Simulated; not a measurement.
**Phonons of BMoAu in the AlB2 type**

Question: is the lattice of BMoAu in the AlB2 type stable, and if so, what are its coupling constant and resistivity?

Calculated with an electronic-structure code; DFT PBE, scalar-relativistic, plane waves, PAW; PAW set soft_1.

The structure was built from a prototype and need not be the compound's stable phase.

## Step 1: The starting structure

The structure is hexagonal, space group P-6m2 (No. 187). The conventional cell has a = 3.518 Å, b = 3.518 Å, c = 3.694 Å, α = 90.00°, β = 90.00°, γ = 120.00°. Nearest to Mo lie 6 B at 2.75 Å and 6 Au at 2.75 Å. Nearest to B lie 3 Au at 2.03 Å and 6 Mo at 2.75 Å. Nearest to Au lie 3 B at 2.03 Å and 6 Mo at 2.75 Å. Farther neighbours are not listed.

## Step 2: Rough relaxation

The start is far from rest, so a relaxation with loose thresholds does the first part.

Contents of input.yaml:

```yaml
crystal:
  lattice:
    - [3.51845, 0.0, 0.0]
    - [-1.75923, 3.04707, 0.0]
    - [0.0, 0.0, 3.69437]
  atoms:
    - { symbol: Mo, position: [0.0, 0.0, 0.0] }
    - { symbol: B, position: [0.33333333, 0.66666667, 0.5] }
    - { symbol: Au, position: [0.66666667, 0.33333333, 0.5] }
kpoints:
  mp_grid: { grid: [6, 6, 6] }
hamiltonian:
  xc: pbe
  pseudopotentials: { kind: paw, paw: { folder: soft_1 } }
scf:
  occupations: { method: gaussian, width: 0.1 }
output:
  forces: true
  stress: true
  eigenvalues: true
relax:
  adjacent_minimum: "off"
  f_tol: 0.05
  max_steps: 80
  cell: { stress_tol: 0.5 }
```

The run is started by

```console
> dft run input.yaml --threads 4 --pin off --max-ram 12288MiB --backend cpu --events-out ev --progress --plain --runs-dir out
```

Numbers of over 12 decimals in the logs are rounded to 6 here.

Log:

```text
The last accepted step is kept in <dir> (removed where the run ends without a failure and the disk answers)
Engine: dft, x86_64-unknown-linux-gnu
Pseudopotentials: kind: paw
Pseudopotential: Mo, paw, valence charge 14, recommended cutoff 420 eV (normal), soft_1/Mo.paw
Pseudopotential: B, paw, valence charge 3, recommended cutoff 420 eV (normal), soft_1/B.paw
Pseudopotential: Au, paw, valence charge 19, recommended cutoff 420 eV (normal), soft_1/Au.paw
Functional definition: PBE
  parameter kappa = 0.804
  parameter beta = 0.066725
  exchange = pbe_x(kappa = kappa, mu = beta*pi^2/3)
  correlation = pbe_c(beta = beta)
Crystal: 3 atoms, lattice volume = 39.607 Å³
Basis set: ecut = 420 eV, 775 PW (Γ), exchange–correlation on 48×48×50 points (8 copies of the dense FFT grid, shifted against one another)
Bands: 22, of which v1, the nominal top of the filled ones, is band 18 counted from 1 (17 counted from 0)
Symmetry: 12 space group operations
Space group: P-6m2 (ITA 187), of the structure as read, at distance tolerance 3.4e-5 Å
k-points: 28 of 216 (time reversal used)
Non-local potential: Mo, projectors of the file, l = 0: 3, l = 1: 2, l = 2: 2, l = 3: 1
Non-local potential: B, projectors of the file, l = 0: 2, l = 1: 2, l = 2: 1
Non-local potential: Au, projectors of the file, l = 0: 3, l = 1: 2, l = 2: 2, l = 3: 1
PAW form: soft (Blöchl's): semilocal exchange-correlation on the pseudo side does not see the compensation charge
PAW one-centre angular grid: Mo, 590 points (default); XC on 64 Gauss nodes
PAW one-centre angular grid: B, 110 points (default); XC on 64 Gauss nodes
PAW one-centre angular grid: Au, 590 points (default); XC on 64 Gauss nodes
Initial density: superposition of atomic densities (chi_scale 0.1, normalization cell, long waves kept (reshape's long-wave potential 0.00 eV rms))
Initial wavefunctions: pseudopotential atomic-orbital guess
Functional: x = pbe(κ = 0.804, μ = 0.219515), c = pbe(β = 0.066725)
SCF iter   1: F=—  HF=-18265.422362 eV  |F-HF|=—  |Δ(HF+E_count)|=         —  Δρ=1.82e-1  dr2=1.81e1  ethr=3.10e-3  ⟨swp⟩=4.1  Hψ=2290  notcnv=0
preconditioner: auto → Kerker (q_TF=auto, 2.685 Å⁻¹)  [metal: Δε(μ)=0.018 eV  Ē_g=7.064 eV  σ=0.100 eV  W_gap=0.10  n_scr=20 (ndim 8)  ℏωp=26.4 eV  f_vac=0.000  D(μ)=0.42/eV (n_scr^D=0)]
SCF iter   2: F=—  HF=-18262.181812 eV  |F-HF|=—  |Δ(HF+E_count)|=    3.24e0  Δρ=8.53e-2  dr2=4.15e0  ethr=3.10e-3  ⟨swp⟩=2.1  Hψ=1403  notcnv=0
preconditioner: auto → Resta (q_TF=auto, 2.685 Å⁻¹)  ε∞=14.4  [insulator: Δε(μ)=0.140 eV  Ē_g=7.210 eV  σ=0.100 eV  W_gap=0.59  n_scr=20 (ndim 8)  ℏωp=26.4 eV  f_vac=0.000  D(μ)=0.33/eV (n_scr^D=0)  ε∞_Penn≈14.4]
SCF iter   3: F=—  HF=-18261.158854 eV  |F-HF|=—  |Δ(HF+E_count)|=    1.02e0  Δρ=1.51e-2  dr2=1.24e-1  ethr=3.10e-3  ⟨swp⟩=2.1  Hψ=1150  notcnv=0
SCF iter   4: F=—  HF=-18261.133428 eV  |F-HF|=—  |Δ(HF+E_count)|=   2.54e-2  Δρ=3.12e-3  dr2=3.42e-3  ethr=3.44e-4  ⟨swp⟩=2.5  Hψ=1104  notcnv=0
SCF iter   5: F=—  HF=-18261.132558 eV  |F-HF|=—  |Δ(HF+E_count)|=   8.70e-4  Δρ=6.98e-4  dr2=2.66e-4  ethr=9.49e-6  ⟨swp⟩=2.4  Hψ=1083  notcnv=0
SCF iter   6: F=—  HF=-18261.132495 eV  |F-HF|=—  |Δ(HF+E_count)|=   6.31e-5  Δρ=1.80e-4  dr2=2.04e-5  ethr=7.39e-7  ⟨swp⟩=2.0  Hψ=850  notcnv=0
SCF iter   7: F=—  HF=-18261.132497 eV  |F-HF|=—  |Δ(HF+E_count)|=   1.42e-6  Δρ=3.32e-5  dr2=3.78e-7  ethr=5.67e-8  ⟨swp⟩=2.1  Hψ=849  notcnv=0
SCF iter   8: F=-18261.132497 eV  HF=-18261.132497 eV  |F-HF|=1.03e-8  |Δ(HF+E_count)|=   4.60e-8  Δρ=7.17e-6  dr2=1.99e-8  ethr=2.78e-10  ⟨swp⟩=5.0  Hψ=2683  notcnv=0
SCF 1 converged in 8 iterations: F = -18261.132497 eV  dr2 = 1.99e-8
  greatest PAW one-centre occupation: 1.000 electrons in one spin orbital (limit 2), on the Au atom at site 2 (counted from 0), in its partial waves of l = 0
relax step   1: F+E_penalty+E_count = -18261.13249665 eV  Δ(F+E_penalty+E_count) = +0.000e0 eV  max|allowed force component| = 1.604e-16 eV/Å  Δτ_max = 0.0000 Å  P = +13.910 GPa  Ω = 39.607 Å³  (8 SCF iters, dr2 threshold 1.00e-7 eV, accepted)
Crystal: 3 atoms, lattice volume = 42.192 Å³
Basis set: ecut = 420 eV, 829 PW (Γ), exchange–correlation on 48×48×50 points (8 copies of the dense FFT grid, shifted against one another)
Initial density: handed on by an earlier stage of this run
Initial wavefunctions: those handed on with the density
iter 1 solved again at ethr=4.76e-4 eV; its pass at ethr=3.10e-3 eV (dr2=1.71e-1 eV) is discarded
SCF iter   1: F=—  HF=-18261.342047 eV  |F-HF|=—  |Δ(HF+E_count)|=         —  Δρ=1.63e-2  dr2=1.74e-1  ethr=4.76e-4  ⟨swp⟩=1.0  Hψ=3178  notcnv=0
preconditioner: auto → Kerker (q_TF=auto, 2.657 Å⁻¹)  [metal: Δε(μ)=0.089 eV  Ē_g=7.134 eV  σ=0.100 eV  W_gap=0.45  n_scr=20 (ndim 8)  ℏωp=25.6 eV  f_vac=0.000  D(μ)=0.39/eV (n_scr^D=0)]
SCF iter   2: F=—  HF=-18261.308504 eV  |F-HF|=—  |Δ(HF+E_count)|=   3.35e-2  Δρ=8.41e-3  dr2=4.70e-2  ethr=4.76e-4  ⟨swp⟩=1.8  Hψ=676  notcnv=0
SCF iter   3: F=—  HF=-18261.295834 eV  |F-HF|=—  |Δ(HF+E_count)|=   1.27e-2  Δρ=1.48e-3  dr2=1.14e-3  ethr=1.31e-4  ⟨swp⟩=2.0  Hψ=948  notcnv=0
SCF iter   4: F=—  HF=-18261.295550 eV  |F-HF|=—  |Δ(HF+E_count)|=   2.84e-4  Δρ=3.13e-4  dr2=7.16e-5  ethr=3.16e-6  ⟨swp⟩=1.7  Hψ=921  notcnv=0
SCF iter   5: F=—  HF=-18261.295543 eV  |F-HF|=—  |Δ(HF+E_count)|=   6.51e-6  Δρ=8.07e-5  dr2=4.86e-6  ethr=1.99e-7  ⟨swp⟩=2.0  Hψ=891  notcnv=0
SCF iter   6: F=-18261.295542 eV  HF=-18261.295542 eV  |F-HF|=5.27e-9  |Δ(HF+E_count)|=   1.19e-6  Δρ=1.55e-5  dr2=7.82e-8  ethr=8.33e-10  ⟨swp⟩=3.2  Hψ=2603  notcnv=0
SCF 2 converged in 6 iterations: F = -18261.295542 eV  dr2 = 7.82e-8
relax step   2: F+E_penalty+E_count = -18261.29554227 eV  Δ(F+E_penalty+E_count) = -1.630e-1 eV  max|allowed force component| = 2.899e-16 eV/Å  Δτ_max = 0.0000 Å  P = -2.785 GPa  Ω = 42.192 Å³  energy of the carried Pulay correction = -1.489e-3 eV  (6 SCF iters, dr2 threshold 3.00e-7 eV, accepted)
Crystal: 3 atoms, lattice volume = 41.345 Å³
Basis set: ecut = 420 eV, 827 PW (Γ), exchange–correlation on 48×48×50 points (8 copies of the dense FFT grid, shifted against one another)
iter 1 solved again at ethr=2.08e-5 eV; its pass at ethr=3.10e-3 eV (dr2=7.49e-3 eV) is discarded
SCF iter   1: F=—  HF=-18261.347479 eV  |F-HF|=—  |Δ(HF+E_count)|=         —  Δρ=4.90e-3  dr2=7.56e-3  ethr=2.08e-5  ⟨swp⟩=2.0  Hψ=3380  notcnv=0
preconditioner: auto → Resta (q_TF=auto, 2.666 Å⁻¹)  ε∞=14.3  [insulator: Δε(μ)=0.155 eV  Ē_g=7.073 eV  σ=0.100 eV  W_gap=0.71  n_scr=20 (ndim 8)  ℏωp=25.8 eV  f_vac=0.000  D(μ)=0.37/eV (n_scr^D=0)  ε∞_Penn≈14.3]
SCF iter   2: F=—  HF=-18261.345940 eV  |F-HF|=—  |Δ(HF+E_count)|=   1.54e-3  Δρ=2.58e-3  dr2=2.46e-3  ethr=2.08e-5  ⟨swp⟩=1.0  Hψ=616  notcnv=0
SCF iter   3: F=—  HF=-18261.345310 eV  |F-HF|=—  |Δ(HF+E_count)|=   6.30e-4  Δρ=4.30e-4  dr2=8.56e-5  ethr=6.83e-6  ⟨swp⟩=2.5  Hψ=905  notcnv=0
SCF iter   4: F=—  HF=-18261.345288 eV  |F-HF|=—  |Δ(HF+E_count)|=   2.24e-5  Δρ=7.29e-5  dr2=2.20e-6  ethr=2.38e-7  ⟨swp⟩=2.1  Hψ=902  notcnv=0
iter 5 did not close the SCF: its close was put off for the readings that it lacked (scf_convergence_deferred on its scf_iter line)
SCF iter   5: F=-18261.345288 eV  HF=-18261.345288 eV  |F-HF|=2.12e-8  |Δ(HF+E_count)|=   1.48e-7  Δρ=1.77e-5  dr2=8.68e-8  ethr=6.12e-9  ⟨swp⟩=2.1  Hψ=920  notcnv=0
SCF iter   6: F=-18261.345288 eV  HF=-18261.345288 eV  |F-HF|=3.53e-9  |Δ(HF+E_count)|=   2.93e-9  Δρ=3.80e-6  dr2=6.52e-9  ethr=2.41e-10  ⟨swp⟩=2.0  Hψ=2110  notcnv=0
SCF 3 converged in 6 iterations: F = -18261.345288 eV  dr2 = 6.52e-9
relax step   3: F+E_penalty+E_count = -18261.34528766 eV  Δ(F+E_penalty+E_count) = -4.975e-2 eV  max|allowed force component| = 1.388e-16 eV/Å  Δτ_max = 0.0000 Å  P = +0.006 GPa  Ω = 41.345 Å³  energy of the carried Pulay correction = -1.086e-3 eV  (6 SCF iters, dr2 threshold 3.00e-7 eV, accepted)
[...]
relax step   4: F+E_penalty+E_count = -18261.35003633 eV  Δ(F+E_penalty+E_count) = -4.749e-3 eV  max|allowed force component| = 2.035e-16 eV/Å  Δτ_max = 0.0000 Å  P = +0.364 GPa  Ω = 41.176 Å³  energy of the carried Pulay correction = -1.015e-3 eV  (6 SCF iters, dr2 threshold 3.00e-7 eV, accepted)
[...]
relax step   5: F+E_penalty+E_count = -18261.35054509 eV  Δ(F+E_penalty+E_count) = -5.088e-4 eV  max|allowed force component| = 3.207e-16 eV/Å  Δτ_max = 0.0000 Å  P = +0.093 GPa  Ω = 41.191 Å³  energy of the carried Pulay correction = -1.032e-3 eV  (6 SCF iters, dr2 threshold 3.00e-7 eV, accepted)
Basis set: ecut = 420 eV, 827 PW (Γ), exchange–correlation on 50×50×48 points (8 copies of the dense FFT grid, shifted against one another)
Initial wavefunctions: pseudopotential atomic-orbital guess (no wavefunctions were taken with the density)
iter 1 solved again at ethr=5.70e-8 eV; its pass at ethr=3.10e-3 eV (dr2=2.05e-5 eV) is discarded
SCF iter   1: F=—  HF=-18261.351707 eV  |F-HF|=—  |Δ(HF+E_count)|=         —  Δρ=9.21e-4  dr2=1.04e-5  ethr=5.70e-8  ⟨swp⟩=3.0  Hψ=3993  notcnv=0
preconditioner: auto → none  [metal: Δε(μ)=0.105 eV  Ē_g=7.068 eV  σ=0.100 eV  W_gap=0.48  n_scr=8 (ndim 8)  ℏωp=25.9 eV  f_vac=0.000  D(μ)=0.62/eV (n_scr^D=0)]
SCF iter   2: F=—  HF=-18261.352230 eV  |F-HF|=—  |Δ(HF+E_count)|=   5.24e-4  Δρ=4.59e-4  dr2=2.46e-6  ethr=2.90e-8  ⟨swp⟩=1.0  Hψ=616  notcnv=0
SCF iter   3: F=—  HF=-18261.352386 eV  |F-HF|=—  |Δ(HF+E_count)|=   1.55e-4  Δρ=2.05e-5  dr2=4.50e-8  ethr=6.83e-9  ⟨swp⟩=1.8  Hψ=804  notcnv=0
iter 4 did not close the SCF: its close was put off for the readings that it lacked (scf_convergence_deferred on its scf_iter line)
SCF iter   4: F=-18261.352386 eV  HF=-18261.352386 eV  |F-HF|=4.13e-9  |Δ(HF+E_count)|=   2.52e-7  Δρ=3.24e-6  dr2=9.64e-10  ethr=1.25e-10  ⟨swp⟩=2.1  Hψ=985  notcnv=0
iter 5 did not close the SCF: its close was put off for the readings that it lacked (scf_convergence_deferred on its scf_iter line)
SCF iter   5: F=-18261.352386 eV  HF=-18261.352386 eV  |F-HF|=2.18e-11  |Δ(HF+E_count)|=   4.50e-9  Δρ=4.91e-7  dr2=4.24e-11  ethr=2.68e-12  ⟨swp⟩=2.0  Hψ=1084  notcnv=0
SCF iter   6: F=-18261.352386 eV  HF=-18261.352386 eV  |F-HF|=3.64e-12  |Δ(HF+E_count)|=  2.91e-11  Δρ=1.20e-7  dr2=1.83e-12  ethr=1.00e-12  ⟨swp⟩=2.0  Hψ=1552  notcnv=0
SCF 6 converged in 6 iterations: F = -18261.352386 eV  dr2 = 1.83e-12
relax step   6: F+E_penalty+E_count = -18261.35238601 eV  Δ(F+E_penalty+E_count) = -1.841e-3 eV  max|allowed force component| = 2.837e-16 eV/Å  Δτ_max = 0.0000 Å  P = +0.110 GPa  Ω = 41.191 Å³  stress off target by 1.86e-1 GPa  SCF on the basis re-selected at this cell (its energy is not comparable with the rows above)  (6 SCF iters)
basis re-selected at this cell: Δ(F+E_penalty+E_count) = -1.841e-3 eV, ΔP = +0.017 GPa vs the last step (what re-selecting the basis moved, of the pressure what is left beyond the Pulay correction that the steps carried, after the strain that the cell walked since its last selection, with what the two solves' SCF thresholds leave and, on support functions, any second-order correction that the steps lacked; it is no measure of the basis error at this ecutwfc). The dense FFT grid was sized anew with the basis: this SCF ran on 25×25×24 points, the steps before it on 24×24×25, so part of this shift can come from that change (see relax.cell in the input reference). [rest of the remark cut]
SCF converged after 6 iterations
Free energy (F): -18261.352386 eV
Harris-Foulkes:  -18261.352386 eV  (|F-HF|=3.64e-12)
Internal energy: -18261.349308 eV  (E = F + TS)
E sigma→0 (E₀):  -18261.350847 eV
Entropy (-TS):   -0.003078 eV (-1.026 meV/atom)
Fermi energy:    18.927953 eV
--- Per-component energies (eV) ---
  E_band       = -331.599883
  E_kinetic    = 1040.220547
  E_local      = -2935.499810  (includes V_loc(G=0)·N_el)
  E_nonlocal   = 251.476592
  E_hartree    = 1191.732613
  E_xc         = -423.274433
  E_vxc        = -518.610590  (∫ρ·V_xc dr)
  E_paw        = -13018.079025  (= ΣΔE_a)
  E_vpaw       = -552.653418  (= ΣTr[D̂ρ^β])
  E_aug_tail   = 0.001609  (compensation charges beyond the density's cutoff)
  E_ewald      = -4367.927401
  E_smearing   = -0.003078  (= −TS)
  E_closure    = -0.000000  (closes the sum)
  Σ components = -18261.352386   (vs F -18261.352386, Δ=0.00e0)
--- Forces (eV/Å), atoms counted from 1 ---
  atom   1  Mo    -0.00000000     0.00000000     0.00000000
  atom   2  B      0.00000000     0.00000000     0.00000000
  atom   3  Au     0.00000000    -0.00000000    -0.00000000
  max |Σ_I F_I| component: 2.68e-16 eV/Å
--- Stress (GPa, compression-positive) ---
        0.186316       0.000000       0.000000
        0.000000       0.186316      -0.000000
        0.000000      -0.000000      -0.042732
  P = ⅓ Tr σ = 0.1100 GPa (1.100 kbar)
--- Band table (eV; the first three rows and the last of 28) ---
  k-point 0: bands = [... 14 lower, 16.8777, 16.8777, 17.2700, 18.8742, 19.0373, 19.0373, 23.2156, 23.9767]
  k-point 1: bands = [... 14 lower, 17.0764, 17.0874, 17.0874, 18.4133, 19.2319, 19.2319, 23.1780, 23.6544]
  k-point 2: bands = [... 14 lower, 15.5989, 17.8468, 17.8468, 19.0187, 19.3702, 19.3702, 22.8360, 22.8360]
  k-point 27: bands = [... 14 lower, 14.3730, 15.9161, 16.3068, 16.6689, 19.4620, 21.4622, 21.9400, 22.0634]
--- Relaxed structure (5 steps of the walk, 5 accepted, 1 SCFs on fresh bases) ---
  F+E_penalty+E_count = -18261.35238601 eV   max|allowed force component| = 2.837e-16 eV/Å   (the final SCF, on the basis selected at the relaxed cell)
  cell:  # Å, volume = 41.1907 Å³
    - [3.712659, 3.0460908920167856e-6, 7.017832370732434e-19]
    - [-1.856332, 3.215256, -3.5089211718154972e-19]
    - [7.3687154744515635e-19, 0, 3.450630]
  atoms:
    - { symbol: Mo, position: [0, 0, 0] }
    - { symbol: B, position: [0.333333, 0.666667, 0.5] }
    - { symbol: Au, position: [0.666667, 0.333333, 0.5] }
```

Elapsed: 4.2 s, on 4 threads of AMD EPYC 7B13 (Zen 3), shared host; peak memory 0.42 GiB; 14 s of CPU time.

The steps of the relaxation:

| step | energy less that of the first step (eV) | largest force component (eV/Å) | pressure (GPa) | volume (Å³) |
| --- | --- | --- | --- | --- |
| 1 | 0.0000 | 0.0000 | 13.91 | 39.61 |
| 2 | -0.1630 | 0.0000 | -2.79 | 42.19 |
| 3 | -0.2128 | 0.0000 | 0.01 | 41.34 |
| 4 | -0.2175 | 0.0000 | 0.36 | 41.18 |
| 5 | -0.2180 | 0.0000 | 0.09 | 41.19 |
| 6* | -0.2199 | 0.0000 | 0.11 | 41.19 |

Relaxation steps marked * repeat the geometry before them on a plane-wave basis chosen anew for their cell, so energy and pressure can jump there.

Forces are held to the 12 operations that the run works with; a distortion that breaks them can't arise in this run.

| conventional cell, symmetrised | before | after | change |
| --- | --- | --- | --- |
| a (Å) | 3.518 | 3.713 | +5.5 % |
| b (Å) | 3.518 | 3.713 | +5.5 % |
| c (Å) | 3.694 | 3.451 | -6.6 % |
| volume (Å³/atom) | 13.20 | 13.73 | +4.0 % |

Final coordinates:

```cif
data_structure
_symmetry_space_group_name_H-M 'P 1'
_symmetry_Int_Tables_number 1
_cell_length_a 3.7127
_cell_length_b 3.7127
_cell_length_c 3.4506
_cell_angle_alpha 90.000
_cell_angle_beta 90.000
_cell_angle_gamma 120.000
_cell_volume 41.19
loop_
_atom_site_label
_atom_site_type_symbol
_atom_site_fract_x
_atom_site_fract_y
_atom_site_fract_z
_atom_site_occupancy
Mo1 Mo 0.00000 0.00000 0.00000 1
B2 B 0.33333 0.66667 0.50000 1
Au3 Au 0.66667 0.33333 0.50000 1
```

This step gave:

```yaml
pressure: 0.1100 GPa
volume_per_atom: 13.73 Å³/atom
metallic_on_mesh: yes
gap_on_the_k_mesh: 0 eV
```

The largest force is now zero by symmetry and the largest stress component 0.19 GPa.

## Step 3: Relaxation

Lattice constant and positions set the bands and the force constants, so the cell is relaxed first.

input.yaml, the sections that differ from step 2:

```yaml
crystal:
  lattice:
    - [3.7126590919, 3.0461e-06, 0.0]
    - [-1.8563321839, 3.2152555661, 0.0]
    - [0.0, 0.0, 3.450629565]
  atoms:
    - { symbol: Mo, position: [0.0, 0.0, 0.0] }
    - { symbol: B, position: [0.3333333333, 0.6666666667, 0.5] }
    - { symbol: Au, position: [0.6666666667, 0.3333333333, 0.5] }
kpoints:
  mp_grid: { grid: [9, 9, 8] }
relax:
  adjacent_minimum: "off"
  f_tol: 0.005
  max_steps: 80
  cell: { stress_tol: 0.05 }
# hamiltonian, scf, output: as in step 2
```

Log:

```text
[the first part of the log is left out]
  E_vxc        = -518.601436  (∫ρ·V_xc dr)
  E_paw        = -13018.090109  (= ΣΔE_a)
  E_vpaw       = -552.672813  (= ΣTr[D̂ρ^β])
  E_aug_tail   = 0.001607  (compensation charges beyond the density's cutoff)
  E_ewald      = -4368.278928
  E_smearing   = -0.004579  (= −TS)
  E_closure    = -0.000000  (closes the sum)
  Σ components = -18261.359358   (vs F -18261.359358, Δ=0.00e0)
[...]
--- Stress (GPa, compression-positive) ---
        0.012837       0.000000       0.000000
        0.000000       0.012837      -0.000000
        0.000000       0.000000      -0.015459
  P = ⅓ Tr σ = 0.0034 GPa (0.034 kbar)
--- Band table (eV; the first three rows and the last of 60) ---
[...]
--- Relaxed structure (4 steps of the walk, 3 accepted, 1 SCFs on fresh bases) ---
[...]
cell:  # Å, volume = 41.1786 Å³
    - [3.718010, 3.050461014970813e-6, 0]
    - [-1.859007, 3.219889, 1.0278421427340417e-19]
    - [0, 1.1030857152492059e-19, 3.439695]
  atoms:
    - { symbol: Mo, position: [0, 0, 0] }
    - { symbol: B, position: [0.333333, 0.666667, 0.5] }
    - { symbol: Au, position: [0.666667, 0.333333, 0.5] }
```

Wall time 6.2 s (4 threads); peak memory 0.49 GiB.

The steps of the relaxation:

| step | energy less that of the first step (eV) | largest force component (eV/Å) | pressure (GPa) | volume (Å³) |
| --- | --- | --- | --- | --- |
| 1 | 0.0000 | 0.0000 | 0.07 | 41.19 |
| 2 | -0.0001 | 0.0000 | 0.18 | 41.15 |
| 3 | 0.0000 | 0.0000 | -0.38 | 41.24 |
| 4 | -0.0002 | 0.0000 | 0.00 | 41.18 |
| 5 | -0.0002 | 0.0000 | 0.00 | 41.18 |

The log counts 1 steps on a newly chosen plane-wave basis, not all of them marked here; energy and pressure can jump at such steps. Relaxation step 3 was tried and not accepted.

| conventional cell, symmetrised | before | after | change |
| --- | --- | --- | --- |
| a (Å) | 3.713 | 3.718 | +0.1 % |
| b (Å) | 3.713 | 3.718 | +0.1 % |
| c (Å) | 3.451 | 3.440 | -0.3 % |
| volume (Å³/atom) | 13.73 | 13.73 | -0.0 % |

Final coordinates:

```xyz
3
Lattice="3.7180 0.0000 0.0000 -1.8590 3.2199 0.0000 0.0000 0.0000 3.4397" Properties=species:S:1:pos:R:3 pbc="T T T"
Mo    0.0000    0.0000    0.0000
B     0.0000    2.1466    1.7198
Au    1.8590    1.0733    1.7198
```

Numbers from this step:

```yaml
pressure: 0.003405 GPa
```

The largest force is now zero by symmetry and the largest stress component 0.015 GPa.

[end of part 1 of 3]

[Logs are printed without paths, hosts, clocks, repeated set-up lines and the standing remarks that a program may print on its own settings, such as how far it seeks lower states.]

[Hosts, paths, dates, database ids (printed as entryN), source tags and the programs' standing remarks are cut or masked in the printed files.]
